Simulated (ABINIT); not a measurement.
Entries from a set of simulations; values are calculated unless marked as measured.

```json
{"subject": "LaAlS3 (Pm-3m): zone-centre phonons", "lattice_ang": [[4.6789, 0.0, 0.0], [0.0, 4.6789, 0.0], [0.0, 0.0, 4.6789]], "atoms": [["La", 0.0, 0.0, 0.0], ["Al", 0.5, 0.5, 0.5], ["S", 0.5, 0.5, 0.0], ["S", 0.5, 0.0, 0.5], ["S", 0.0, 0.5, 0.5]], "method": "DFT PBE, scalar-relativistic, plane waves, SPMS norm-conserving pseudopotentials", "program": "ABINIT 10.8.3", "settings_of_one_run": "cutoff 30 Ha, 6×6×6 k-mesh, nonlocal form spherical harmonics, Gaussian occupations, smearing width 0.01 Ha, q point (0, 0, 0), tolvrs 1.00e-10", "notes": "The structure was built from a prototype and need not be the compound’s stable phase. Spin-orbit coupling is left out, which can matter for the heavy elements here. In a metal the frequencies hang on the k mesh and the smearing, most of all near Kohn anomalies. A run on a mesh of wavevectors was begun and cut off at its time limit; it is not shown, and nothing is said of wavevectors that it left out.", "results": {"space_group_after_relaxation": "Pm-3m", "volume_per_atom": "20.5 Å³", "highest_optical_zone_centre_mode_no_lo_to_term": "402.0 cm⁻¹", "lowest_optical_zone_centre_mode": "-89 cm⁻¹", "imaginary_optical_modes_at_the_zone_centre_no_q_mesh_in_this_session": "yes"}}
```

Wall times in the study that this comes from, which may hold more runs than are used here (ABINIT, PBE, LaAlS3, 5 atoms), on shared hosts:

| run | k-mesh | cutoff | hardware | runs | wall time |
| --- | --- | --- | --- | --- | --- |
| single point | 4×4×4 | 30 Ha | 4 MPI ranks of Intel Xeon at 2.70GHz | 2 | 55 to 89 s each |
| relax cell and atoms | 4×4×4 | 31 Ha | 4 MPI ranks of Intel Xeon at 2.70GHz | 1 | 3.8 min |
| relax cell and atoms | 6×6×6 | 38 Ha | 4 MPI ranks of Intel Xeon at 2.70GHz | 1 | 7.7 min |
| single point | 6×6×6 | 30 Ha | 4 MPI ranks of Intel Xeon at 2.70GHz | 1 | 3.2 min |
| zone-centre linear response | 6×6×6 | 30 Ha | 4 MPI ranks of Intel Xeon at 2.70GHz | 1 | 16 min |
| zone-centre analysis | 6×6×6 | 30 Ha | 1 thread of Intel Xeon at 2.70GHz | 2 | 0.72 to 0.74 s each |
| zone-centre linear response | 4×4×4 | 30 Ha | 4 MPI ranks of Intel Xeon at 2.70GHz | 1 | 7.3 min |

Each time is that of one step. Some steps read the files of earlier runs, which need not all be listed here.

[Host names and launcher messages were left out of these logs when they were recorded.]

[Logs are printed without paths, hosts, clocks, repeated set-up lines and the standing remarks that a program may print on its own settings, such as how far it seeks lower states.]

[Hosts, paths, dates, database ids (printed as entryN), source tags and the programs' standing remarks are cut or masked in the printed files.]
